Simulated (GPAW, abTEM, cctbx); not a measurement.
## ZnSiP2: the scripts behind a bonding study

Short scripts, each with its output. The structure was built from the chalcopyrite structure type, with a starting volume within about 10 % of a database entry's, and then relaxed; it need not be the stable form.

### 1. Build the all-electron density and subtract free atoms

```text
cell
1.0
     5.425171280    0.000000000    0.000000000
     0.000000000    5.425171280    0.000000000
    -2.712585640   -2.712585640    5.263070535
Zn P Si
2 4 2
Direct
0.250000000 0.750000000 0.500000000
0.000000000 0.000000000 0.000000000
0.857776840 0.375000000 0.250000000
0.392223160 0.875000000 0.250000000
0.125000000 0.142223160 0.750000000
0.625000000 0.607776840 0.750000000
0.750000000 0.250000000 0.500000000
0.500000000 0.500000000 0.000000000
```

```python
import numpy as np
from ase.io import read
from ase.units import Bohr
from gpaw import GPAW, PW, FermiDirac
from gpaw.calculator import GPAW as OldGPAW
from gpaw.mpi import serial_comm, world
from scipy.special import erfc
from scipy.spatial import cKDTree

atoms = read("cell.vasp")
atoms.calc = GPAW(mode=PW(450), xc="PBE", kpts={"size": (4, 4, 4), "gamma": True},
                 occupations=FermiDirac(0.05), maxiter=120, symmetry={"tolerance": 1e-5}, txt="scf.txt")
atoms.get_potential_energy()
rho = atoms.calc.get_all_electron_density(gridrefinement=2)
moments = atoms.get_magnetic_moments() if atoms.calc.get_number_of_spins() == 2 else np.zeros(len(atoms))
total = atoms.get_magnetic_moment() if moments.any() else 0.0
if world.rank == 0:
    free = OldGPAW(mode=PW(450), xc="PBE", txt=None, communicator=serial_comm)
    neutral = atoms.copy()
    neutral.set_initial_magnetic_moments(None)
    free.initialize(neutral)
    free.set_positions(neutral)
    drho = rho - free.get_all_electron_density(gridrefinement=2)
    # GPAW starts from confined atoms: exchange their smooth part for that of the datasets' free atoms
    h = np.stack(np.meshgrid(*[np.fft.fftfreq(n, 1 / n) for n in drho.shape], indexing="ij"), -1)
    gabs = np.linalg.norm(h @ atoms.cell.reciprocal(), axis=-1)
    tails = np.fft.fftn(free.get_pseudo_density(gridrefinement=2))
    g, form, v0 = np.linspace(0, gabs.max(), 1500), {}, 0
    for e in set(atoms.symbols):
        idx = atoms.symbols.search(e)
        d = free.setups[idx[0]].data
        r, w = d.rgd.r_g * Bohr, d.rgd.r_g**2 * d.rgd.dr_g
        j0 = np.sinc(2 * g[:, None] * r)
        smooth = sum(f * p**2 for f, p in zip(d.f_j, d.phit_jg)) + np.sqrt(4 * np.pi) * d.nct_g
        full = sum(f * p**2 for f, p in zip(d.f_j, d.phi_jg)) + np.sqrt(4 * np.pi) * d.nc_g
        phase = sum(np.exp(-2j * np.pi * h @ s) for s in atoms.get_scaled_positions()[idx])
        tails -= np.interp(gabs, g, j0 @ (smooth * w)) * phase * drho.size / atoms.get_volume()
        form[e] = j0 @ (full * w)
        v0 += 2 * np.pi / 3 * 14.3996 * (full * w * r**2).sum() * len(idx)  # V A^3
    tails *= 0.5 * erfc((gabs - 1.8) / 0.25)  # the tails differ at long wavelengths alone
    drho += np.fft.ifftn(tails).real  # crystal minus superposed spherical free atoms
    np.save("drho.npy", drho)
    dv = atoms.get_volume() / drho.size
    print("grid", drho.shape, " electrons %.3f" % (rho.sum() * dv), " moved by bonding %.3f e" % (abs(drho).sum() * dv / 2))
    pts = np.indices(drho.shape).reshape(3, -1).T / drho.shape @ atoms.cell
    shifts = (np.indices((3, 3, 3)).reshape(3, -1).T - 1) @ atoms.cell
    images = (atoms.positions[None] + shifts[:, None]).reshape(-1, 3)
    dist, idx = cKDTree(images).query(pts, k=4)
    out = drho.ravel()[dist[:, 0] > 0.5]
    print("deformation density beyond 0.5 A of the nuclei: max %.3f, min %.3f e/A^3" % (out.max(), out.min()))
    tie = dist < dist[:, :1] + 1e-4
    q = -np.bincount((idx % len(atoms))[tie], (drho.ravel()[:, None] / tie.sum(1, keepdims=True) * tie)[tie], len(atoms)) * dv
    print("atom        x       y       z   Voronoi charge  moment")
    for a, s, c, m in zip(atoms, atoms.get_scaled_positions(), q, moments):
        print("%-2s%-3d %7.4f %7.4f %7.4f %10.3f %10.2f" % (a.symbol, a.index + 1, *s, c, m))
    np.savez("free.npz", g=g, **form)
    print("mean inner potential of superposed free atoms %.3f V" % (v0 / atoms.get_volume()))
    print("total magnetic moment %.3f muB" % total)
```

```console
$ OMP_NUM_THREADS=1 mpirun -n 4 gpaw python run.py > gpaw.log
```

```text
gpts.py:43: UserWarning: Initial realspace grid (27,27,32) inconsistent with symmetries.
gpts.py:43: UserWarning: Initial realspace grid (27,27,32) inconsistent with symmetries.
gpts.py:43: UserWarning: Initial realspace grid (27,27,32) inconsistent with symmetries.
gpts.py:43: UserWarning: Initial realspace grid (27,27,32) inconsistent with symmetries.
gpts.py:70: UserWarning: Using symmetrized grid: (32,32,32).
gpts.py:70: UserWarning: Using symmetrized grid: (32,32,32).
gpts.py:70: UserWarning: Using symmetrized grid: (32,32,32).
gpts.py:70: UserWarning: Using symmetrized grid: (32,32,32).
grid (64, 64, 64)  electrons 148.000  moved by bonding 2.026 e
deformation density beyond 0.5 A of the nuclei: max 0.204, min -0.112 e/A^3
atom        x       y       z   Voronoi charge  moment
Zn1    0.2500  0.7500  0.5000      0.214       0.00
Zn2    0.0000  0.0000  0.0000      0.214       0.00
P 3    0.8578  0.3750  0.2500     -0.177       0.00
P 4    0.3922  0.8750  0.2500     -0.177       0.00
P 5    0.1250  0.1422  0.7500     -0.177       0.00
P 6    0.6250  0.6078  0.7500     -0.177       0.00
Si7    0.7500  0.2500  0.5000      0.140       0.00
Si8    0.5000  0.5000  0.0000      0.140       0.00
mean inner potential of superposed free atoms 13.968 V
total magnetic moment 0.000 muB
```

Time: 15 s on 4 cores of Arm Neoverse V2 (shared host), peak memory 0.88 GiB.

### 2. Fourier-transform the difference

```python
from cctbx import adptbx, crystal, miller, xray
from cctbx.eltbx import tiny_pse
import numpy as np

cs = crystal.symmetry(unit_cell=(5.4252, 5.4252, 10.5261, 90, 90, 90), space_group_symbol='Hall: I -4 2bw')  # I-42d
atoms = [  # label, site, U (iso, or U11 U22 U33 U12 U13 U23 in A^2), occupancy
    ("Zn1", (0, 0.5, 0.25), 0.0000, 1),
    ("P1", (0.73278, 0.25, 0.125), 0.0000, 1),
    ("Si1", (0.5, 0, 0.25), 0.0000, 1),
]
xs = xray.structure(crystal_symmetry=cs)
for label, site, u, occ in atoms:
    u = adptbx.u_cif_as_u_star(cs.unit_cell(), u) if isinstance(u, tuple) else u
    xs.add_scatterer(xray.scatterer(label, site=site, u=u, occupancy=occ))
xs.scattering_type_registry(table="wk1995")
drho = np.load("drho.npy")
T = np.array([[1, 0, 0], [0, 1, 0], [1, 1, 2]])  # conventional axes in terms of the primitive ones
dF = np.fft.ifftn(drho) * 309.81047  # electrons a conventional cell, indexed by primitive hkl
ms = miller.build_set(cs, anomalous_flag=False, d_min=0.9).sort("resolution")
iam = ms.structure_factors_from_scatterers(xs, algorithm="direct").f_calc()
p1 = xs.expand_to_p1()
z = np.array([tiny_pse.table(sc.scattering_type).atomic_number() for sc in p1.scatterers()])
x = np.array(p1.sites_frac())
free = np.load("free.npz")
print("static structure factors of the conventional cell: F in electrons, V (Mott-Bethe) in volts")
print("   h  k  l      d  |F| table  |F| free   |F| DFT   change   |V| free  |V| DFT  change %")
for h, d, table in list(zip(ms.indices(), ms.d_spacings().data(), iam.data()))[:16]:
    df = dF[tuple(np.rint(np.linalg.solve(T, h)).astype(int))]
    phase = np.exp(2j * np.pi * x @ h)
    f = sum(np.interp(1 / d, free["g"], free[sc.scattering_type]) * p for sc, p in zip(p1.scatterers(), phase))
    fz = (z * phase).sum()
    c = 14.3996 * d * d / (np.pi * cs.unit_cell().volume())
    v0, v1 = abs(fz - f) * c, abs(fz - f - df) * c
    print("%4d%3d%3d %7.4f %9.3f %9.3f %9.3f %8.3f %9.3f %8.3f %8s" % (h + (d, abs(table), abs(f), abs(f + df), abs(f + df) - abs(f), v0, v1, "%.1f" % (100 * (v1 / v0 - 1)) if v0 > 0.02 else "-")))
```

```console
$ python run.py
```

```text
static structure factors of the conventional cell: F in electrons, V (Mott-Bethe) in volts
   h  k  l      d  |F| table  |F| free   |F| DFT   change   |V| free  |V| DFT  change %
   1  0  1  4.8224    38.999    38.990    38.726   -0.264     0.074    0.017    -76.9
   1  1  2  3.1001   170.431   170.552   171.471    0.919     6.074    5.916     -2.6
   1  0  3  2.9462    47.457    47.302    47.267   -0.035     0.569    0.574      0.8
   2  0  0  2.7126    54.717    54.420    53.472   -0.947     0.324    0.428     31.8
   0  0  4  2.6315    53.542    53.204    52.339   -0.865     0.286    0.375     30.9
   2  0  2  2.4112     0.948     0.950     0.950   -0.000     0.039    0.039      0.1
   2  1  1  2.3642    45.897    45.617    45.381   -0.236     0.672    0.682      1.6
   2  1  3  1.9956    35.399    35.028    34.763   -0.265     0.397    0.409      3.0
   1  0  5  1.9626    42.251    41.875    41.601   -0.274     0.562    0.577      2.8
   2  2  0  1.9181   194.855   194.406   193.569   -0.837     5.377    5.423      0.8
   2  0  4  1.8888   194.419   193.957   193.163   -0.794     5.312    5.354      0.8
   3  0  1  1.7823    47.931    47.554    47.444   -0.110     0.791    0.796      0.7
   3  1  0  1.7156     1.616     1.617     1.612   -0.005     0.051    0.051      0.4
   3  1  2  1.6311   132.354   131.863   130.733   -1.129     3.142    3.188      1.5
   3  0  3  1.6075    23.827    23.474    23.683    0.209     0.101    0.093     -7.9
   1  1  6  1.5954   131.738   131.250   130.202   -1.048     3.087    3.128      1.3
```

Time: 0.27 s on 1 core of Arm Neoverse V2 (shared host), peak memory 0.08 GiB.

### 3. Propagate a plane wave with and without the bonding term

```python
import abtem
import numpy as np
from ase.build import make_supercell
from ase.io import read

abtem.config.set({"dask.lazy": False, "fft": "fftw", "diagnostics.progress_bar": False})
M = [[0, 1, 0], [1, 1, 2], [1, 0, 0]]  # rows: x, y and beam direction in the primitive cell's axes
unit = make_supercell(read("cell.vasp"), M)
unit.set_cell(list(unit.cell.lengths()) + [90, 90, 90], scale_atoms=True)
unit.positions[:, 2] += 0.6781  # keeps atomic planes off the slice boundaries
unit.wrap()
slab = unit * (1, 1, 108)
print(slab.get_chemical_formula(), "| box %.2f x %.2f x %.2f A" % tuple(slab.cell.lengths()))

# change of the potential by bonding, from the DFT deformation density (Poisson's equation term by term)
drho = np.load("drho.npy")
prim = read("cell.vasp")
h = np.stack(np.meshgrid(*[np.fft.fftfreq(n, 1 / n) for n in drho.shape], indexing="ij"), -1).reshape(-1, 3).astype(int)
g2 = ((h @ prim.cell.reciprocal()) ** 2).sum(1)
keep = (g2 > 0) & (g2 < 2.5**2)
shape = (156, 301, 32)
vg = np.zeros(shape, complex)
hm = h[keep] @ np.array(M).T
move = np.exp(-2j * np.pi * hm[:, 2] * (0.6781 / unit.cell[2, 2] - 0.5 / shape[2]))  # the same shift, sampled at mid-points
vg[tuple(hm.T % np.array(shape)[:, None])] = -14.3996 / np.pi * (np.fft.fftn(drho).ravel() / drho.size)[keep] / g2[keep] * move
dV = np.fft.ifftn(vg).real * vg.size
dV = dV.reshape(156, 301, 4, 8).mean(3) * unit.cell[2, 2] / 4  # V A, projected in each slice
dV = np.tile(dV.transpose(2, 0, 1), (108, 1, 1))


def build(atoms):
    p = abtem.Potential(atoms, gpts=(156, 301), slice_thickness=[slab.cell[2, 2] / 432] * 432,
                        parametrization="lobato", projection="infinite", exit_planes=36).build()
    p.array[:] += BONDING * dV
    return p


def potentials():
    yield build(slab)  # atoms at rest


for label, BONDING in (("IAM", 0.0), ("DFT", 1.0)):
    print("=====", label)
    potential = build(slab)
    print("grid", potential.gpts, "slices", potential.num_slices)
    thickness = potential.exit_thicknesses
    wave = abtem.PlaneWave(energy=200000)
    dp = np.mean([wave.multislice(p).diffraction_patterns(max_angle="valid").array for p in potentials()], axis=0)
    hkl = [(0, 0, 0), (0, 0, 2), (0, 1, 1), (0, 1, 3), (0, 2, 0), (0, 2, 2), (0, 3, 1)]
    nx, ny = dp.shape[-2:]
    print("intensity of each beam, fraction of the incident wave")
    print("  t (A)" + "".join("%9s" % " ".join(map(str, h)) for h in hkl) + "  diffuse    total")
    grid = np.zeros((nx, ny), bool)
    grid[nx // 2 % 1::1, ny // 2 % 1::1] = True
    for t, a in list(zip(thickness, dp))[1:]:
        idx = [np.rint(np.array(M) @ np.linalg.solve([[1, 0, 0], [0, 1, 0], [1, 1, 2]], h)).astype(int) for h in hkl]
        print("%7.1f" % t + "".join("%9.5f" % a[nx // 2 + i[0] * 1, ny // 2 + i[1] * 1] for i in idx) + "%9.4f%9.4f" % (a[~grid].sum(), a.sum()))
```

```console
$ python run.py
```

```text
P864Si432Zn432 | box 5.43 x 10.53 x 585.92 A
===== IAM
grid (156, 301) slices 432
intensity of each beam, fraction of the incident wave
  t (A)    0 0 0    0 0 2    0 1 1    0 1 3    0 2 0    0 2 2    0 3 1  diffuse    total
   48.8  0.75153  0.00000  0.00081  0.00087  0.00074  0.00000  0.00101   0.0000   0.9990
   97.7  0.31161  0.00000  0.00934  0.00563  0.00638  0.00001  0.00289   0.0000   0.9963
  146.5  0.07295  0.00000  0.03113  0.01342  0.01780  0.00002  0.00290   0.0000   0.9931
  195.3  0.11401  0.00002  0.05436  0.01582  0.02884  0.00004  0.00111   0.0000   0.9909
  244.1  0.28628  0.00006  0.05684  0.00765  0.02635  0.00008  0.00059   0.0000   0.9892
  293.0  0.46167  0.00014  0.03595  0.00079  0.01853  0.00013  0.00273   0.0000   0.9866
  341.8  0.56129  0.00023  0.01359  0.00690  0.01871  0.00015  0.00399   0.0000   0.9836
  390.6  0.48429  0.00028  0.00444  0.01609  0.02205  0.00013  0.00169   0.0000   0.9815
  439.4  0.24761  0.00022  0.00414  0.01677  0.02156  0.00009  0.00026   0.0000   0.9793
  488.3  0.10665  0.00013  0.00474  0.01527  0.01413  0.00005  0.00102   0.0000   0.9763
  537.1  0.23999  0.00010  0.00741  0.02188  0.00820  0.00003  0.00099   0.0000   0.9732
  585.9  0.47383  0.00017  0.01303  0.02499  0.00700  0.00001  0.00006   0.0000   0.9715
===== DFT
grid (156, 301) slices 432
intensity of each beam, fraction of the incident wave
  t (A)    0 0 0    0 0 2    0 1 1    0 1 3    0 2 0    0 2 2    0 3 1  diffuse    total
   48.8  0.74912  0.00000  0.00079  0.00090  0.00084  0.00000  0.00102   0.0000   0.9990
   97.7  0.30745  0.00000  0.00934  0.00592  0.00709  0.00001  0.00289   0.0000   0.9962
  146.5  0.06910  0.00000  0.03164  0.01421  0.01961  0.00002  0.00287   0.0000   0.9931
  195.3  0.10429  0.00001  0.05540  0.01633  0.03087  0.00003  0.00108   0.0000   0.9909
  244.1  0.27331  0.00003  0.05720  0.00726  0.02698  0.00006  0.00063   0.0000   0.9892
  293.0  0.46680  0.00009  0.03491  0.00065  0.01666  0.00010  0.00297   0.0000   0.9866
  341.8  0.59106  0.00017  0.01200  0.00789  0.01483  0.00011  0.00411   0.0000   0.9836
  390.6  0.51598  0.00023  0.00311  0.01671  0.01629  0.00009  0.00152   0.0000   0.9816
  439.4  0.26407  0.00021  0.00281  0.01666  0.01479  0.00006  0.00035   0.0000   0.9794
  488.3  0.11505  0.00014  0.00410  0.01743  0.00973  0.00004  0.00128   0.0000   0.9766
  537.1  0.23931  0.00009  0.00926  0.02672  0.00801  0.00003  0.00091   0.0000   0.9737
  585.9  0.44983  0.00007  0.01755  0.02765  0.00881  0.00001  0.00005   0.0000   0.9723
```

Time: 13 s.

### 4. Rock the beam across one reflection

```python
import abtem
import numpy as np
from ase.build import make_supercell
from ase.io import read

abtem.config.set({"dask.lazy": False, "fft": "fftw", "diagnostics.progress_bar": False})
M = [[0, 1, 0], [1, 1, 2], [1, 0, 0]]  # rows: x, y and beam direction in the primitive cell's axes
unit = make_supercell(read("cell.vasp"), M)
unit.set_cell(list(unit.cell.lengths()) + [90, 90, 90], scale_atoms=True)
unit.positions[:, 2] += 0.6781  # keeps atomic planes off the slice boundaries
unit.wrap()
slab = unit * (1, 1, 168)
print(slab.get_chemical_formula(), "| box %.2f x %.2f x %.2f A" % tuple(slab.cell.lengths()))

# change of the potential by bonding, from the DFT deformation density (Poisson's equation term by term)
drho = np.load("drho.npy")
prim = read("cell.vasp")
h = np.stack(np.meshgrid(*[np.fft.fftfreq(n, 1 / n) for n in drho.shape], indexing="ij"), -1).reshape(-1, 3).astype(int)
g2 = ((h @ prim.cell.reciprocal()) ** 2).sum(1)
keep = (g2 > 0) & (g2 < 2.5**2)
shape = (121, 234, 32)
vg = np.zeros(shape, complex)
hm = h[keep] @ np.array(M).T
move = np.exp(-2j * np.pi * hm[:, 2] * (0.6781 / unit.cell[2, 2] - 0.5 / shape[2]))  # the same shift, sampled at mid-points
vg[tuple(hm.T % np.array(shape)[:, None])] = -14.3996 / np.pi * (np.fft.fftn(drho).ravel() / drho.size)[keep] / g2[keep] * move
dV = np.fft.ifftn(vg).real * vg.size
dV = dV.reshape(121, 234, 4, 8).mean(3) * unit.cell[2, 2] / 4  # V A, projected in each slice
dV = np.tile(dV.transpose(2, 0, 1), (168, 1, 1))


def build(atoms):
    p = abtem.Potential(atoms, gpts=(121, 234), slice_thickness=[slab.cell[2, 2] / 672] * 672,
                        parametrization="lobato", projection="infinite", exit_planes=168).build()
    p.array[:] += BONDING * dV
    return p


def potentials():
    yield build(slab)  # atoms at rest


for label, BONDING in (("IAM", 0.0), ("DFT", 1.0)):
    print("=====", label)
    potential = build(slab)
    print("grid", potential.gpts, "slices", potential.num_slices)
    thickness = potential.exit_thicknesses
    h = np.array(M) @ np.linalg.solve(np.array([[1, 0, 0], [0, 1, 0], [1, 1, 2]]), [0, 1, 1])
    ix, iy = round(h[0]) * 1, round(h[1]) * 1
    gxy = h[:2] / unit.cell.lengths()[:2]
    along = gxy / np.hypot(*gxy)
    across = np.array([-along[1], along[0]])
    bragg = 500 * abtem.PlaneWave(energy=200000).wavelength * np.hypot(*gxy)
    print("Bragg angle %.3f mrad; beam tilted 55 mrad off the zone axis across the row" % bragg)
    print("dark-field intensity of 0 1 1 against tilt along the row, in Bragg angles")
    print("  t (A)" + "".join("%8.2f" % s for s in [0.2, 0.4, 0.6, 0.8, 1.0, 1.2, 1.4, 1.6, 1.8, 2.0, 2.2, 2.4, 2.6]))
    rows = []
    row = [(n * ix, n * iy) for n in range(-8, 9)]
    for s in [0.2, 0.4, 0.6, 0.8, 1.0, 1.2, 1.4, 1.6, 1.8, 2.0, 2.2, 2.4, 2.6]:
        tilt = -s * bragg * along + 55 * across
        dp = abtem.PlaneWave(energy=200000, tilt=tuple(tilt)).multislice(potential).diffraction_patterns(max_angle="valid").array
        rows.append(dp[:, dp.shape[1] // 2 + ix, dp.shape[2] // 2 + iy])
        if s == 1.0:
            cx, cy = dp.shape[1] // 2, dp.shape[2] // 2
            share = sum(dp[:, cx + i, cy + j] for i, j in row if abs(i) < cx and abs(j) < cy) / dp.sum(axis=(1, 2))
            total = dp.sum(axis=(1, 2))
    for t, a in list(zip(thickness, np.array(rows).T))[1:]:
        print("%7.1f" % t + "".join("%8.4f" % v for v in a))
    print("at the Bragg tilt, share in the row:", share[1:].round(3).tolist(), "total:", total[1:].round(3).tolist())
```

```console
$ python run.py
```

```text
P1344Si672Zn672 | box 5.43 x 10.53 x 911.43 A
===== IAM
grid (121, 234) slices 672
Bragg angle 2.600 mrad; beam tilted 55 mrad off the zone axis across the row
dark-field intensity of 0 1 1 against tilt along the row, in Bragg angles
  t (A)    0.20    0.40    0.60    0.80    1.00    1.20    1.40    1.60    1.80    2.00    2.20    2.40    2.60
  227.9  0.0004  0.0004  0.0005  0.0005  0.0005  0.0005  0.0005  0.0004  0.0004  0.0005  0.0006  0.0008  0.0009
  455.7  0.0015  0.0017  0.0016  0.0018  0.0022  0.0021  0.0015  0.0013  0.0011  0.0008  0.0004  0.0011  0.0024
  683.6  0.0028  0.0035  0.0032  0.0036  0.0047  0.0045  0.0033  0.0028  0.0015  0.0014  0.0006  0.0002  0.0025
  911.4  0.0043  0.0053  0.0059  0.0054  0.0089  0.0070  0.0056  0.0036  0.0018  0.0012  0.0009  0.0001  0.0024
at the Bragg tilt, share in the row: [0.9359999895095825, 0.8790000081062317, 0.7950000166893005, 0.7099999785423279] total: [0.9990000128746033, 0.9980000257492065, 0.996999979019165, 0.9950000047683716]
===== DFT
grid (121, 234) slices 672
Bragg angle 2.600 mrad; beam tilted 55 mrad off the zone axis across the row
dark-field intensity of 0 1 1 against tilt along the row, in Bragg angles
  t (A)    0.20    0.40    0.60    0.80    1.00    1.20    1.40    1.60    1.80    2.00    2.20    2.40    2.60
  227.9  0.0001  0.0001  0.0001  0.0001  0.0001  0.0001  0.0001  0.0001  0.0002  0.0002  0.0003  0.0004  0.0004
  455.7  0.0002  0.0002  0.0002  0.0005  0.0007  0.0006  0.0002  0.0002  0.0002  0.0001  0.0002  0.0009  0.0016
  683.6  0.0005  0.0004  0.0004  0.0008  0.0019  0.0012  0.0003  0.0004  0.0004  0.0003  0.0000  0.0010  0.0027
  911.4  0.0009  0.0005  0.0009  0.0012  0.0040  0.0018  0.0006  0.0005  0.0006  0.0001  0.0000  0.0007  0.0033
at the Bragg tilt, share in the row: [0.9359999895095825, 0.8769999742507935, 0.7919999957084656, 0.7049999833106995] total: [0.9990000128746033, 0.9980000257492065, 0.996999979019165, 0.9950000047683716]
```

Time: 45 s.

[Outputs are excerpts: Python notices, other lines and further rows are left out; steps that failed or that the build refused (PBEsol, TPSS) are not shown.]

[Logs are printed without paths, hosts, clocks, repeated set-up lines and the standing remarks that a program may print on its own settings, such as how far it seeks lower states.]
